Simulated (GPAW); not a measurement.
Entries from a set of simulations; values are calculated unless marked as measured.

**A Cu chain with one bond drawn out: a series of junctions**

The cell holds 10 atoms: 10 Cu. Its edges and angles: a = 9.000 Å, b = 9.000 Å, c = 23.200 Å, α = 90.0°, β = 90.0°, γ = 90.0°. Regions: left lead, 5 atoms (5 Cu); right lead, 5 atoms (5 Cu). Vacuum lies along a and b. The structure is stacked along c, and the current runs across the ab planes.

```xyz
10
Lattice="9.0000 0.0000 0.0000 0.0000 9.0000 0.0000 0.0000 0.0000 23.2000" Properties=species:S:1:pos:R:3
Cu    4.5000    4.5000    1.1500
Cu    4.5000    4.5000    3.4500
Cu    4.5000    4.5000    5.7500
Cu    4.5000    4.5000    8.0500
Cu    4.5000    4.5000   10.3500
Cu    4.5000    4.5000   12.8500
Cu    4.5000    4.5000   15.1500
Cu    4.5000    4.5000   17.4500
Cu    4.5000    4.5000   19.7500
Cu    4.5000    4.5000   22.0500
```

```
method                             : GPAW LCAO, PAW setups; Landauer transmission from Green's functions with principal layers (ASE), zero bias
program                            : GPAW 26.7.0
settings of one run                : stretch 0.2 Å, DZP basis, LDA, grid spacing 0.2 Å, smearing width 0.1 eV, energies (-3, 3, 0.075) eV, broadening 0.0001 eV, 16 k-points along the leads, period 6.9 Å, temperature 500 K, bias (0.1, 0.2, 0.5, 1, 1.5, 2) V
cost                               : 9 runs, 3.8 min in all on 1 thread of AMD EPYC 7R43, shared host (the runs of this entry)
notes                              : The geometry was built from estimated bond lengths and not relaxed, so the numbers describe this model structure. The currents use the zero-bias T(E) throughout, which holds only while the bias is small against the distance to the nearest feature. Within about eight thermal energies of the Fermi level ln T(E) bends sharply from one computed energy to the next, or the lead’s channel count changes, so the thermal averages, above all the thermopower, rest on an interpolation that may be rough. Atomic orbitals end short of the vacuum, so tunnelling across a wide gap comes out too low.
conductance, first and last member : 1.11 and 0.0161 G₀
largest and smallest               : 1.11 and 0.0161 G₀
```

As the extra bond length goes from 0.2 to 3.2 Å, the conductance goes from 1.11 to 0.0161 G₀. The conductance falls at every step of the series.

[Logs are printed without paths, hosts, clocks, repeated set-up lines and the standing remarks that a program may print on its own settings, such as how far it seeks lower states.]

[Hosts, paths, dates, database ids (printed as entryN), source tags and the programs' standing remarks are cut or masked in the printed files.]
